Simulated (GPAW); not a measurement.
Computed results, one entry a study.

```
YCl3 monolayer: work function by functional and basis
1.0
     6.95825    0.00000    0.00000
    -3.47912    6.02602    0.00000
     0.00000    0.00000   16.99410
Cl Y
6 2
Direct
  0.62499 0.00000 0.41191
  0.00000 0.62498 0.41191
  0.37501 0.37502 0.41191
  0.37501 0.00000 0.58809
  0.00000 0.37502 0.58809
  0.62499 0.62498 0.58809
  0.33333 0.66667 0.50000
  0.66667 0.33333 0.50000
# method: GPAW, PAW setups; slab in vacuum (and 2 further levels or steps)
# program: GPAW 26.7.0
# settings of one run: mode pw, cutoff 400 eV, PBE, k mesh (6, 6), fermi-dirac smearing, smearing width 0.05 eV, nbands 160, dipole on, probe 4.8 Å, vac 7 Å
# cost: 10 runs, 49 min in all on 1 thread of Arm Neoverse V1, shared host (the runs of this entry)
# notes: Work functions of a gapped slab move with the place of the Fermi level in the gap; over the runs without a planted fault the highest filled level on the mesh lies 8.30 (lcao) to 8.75 eV (vdW-DF2) under the upper vacuum level. The layer’s cell and atoms come from the relaxation; spin-orbit coupling and temperature are left out.
# work function, both faces (Fermi level placed in the gap by the smearing): 5.79 eV
# ionisation energy from the upper face (highest filled level on the mesh): 8.39 eV
# electron affinity from the upper face (lowest empty Kohn-Sham level on the mesh): 3.25 eV
# dipole along the normal: 6.4e-5 e Å, near the numerical noise
```

[Logs are printed without paths, hosts, clocks, repeated set-up lines and the standing remarks that a program may print on its own settings, such as how far it seeks lower states.]

[Hosts, paths, dates, database ids (printed as entryN), source tags and the programs' standing remarks are cut or masked in the printed files.]
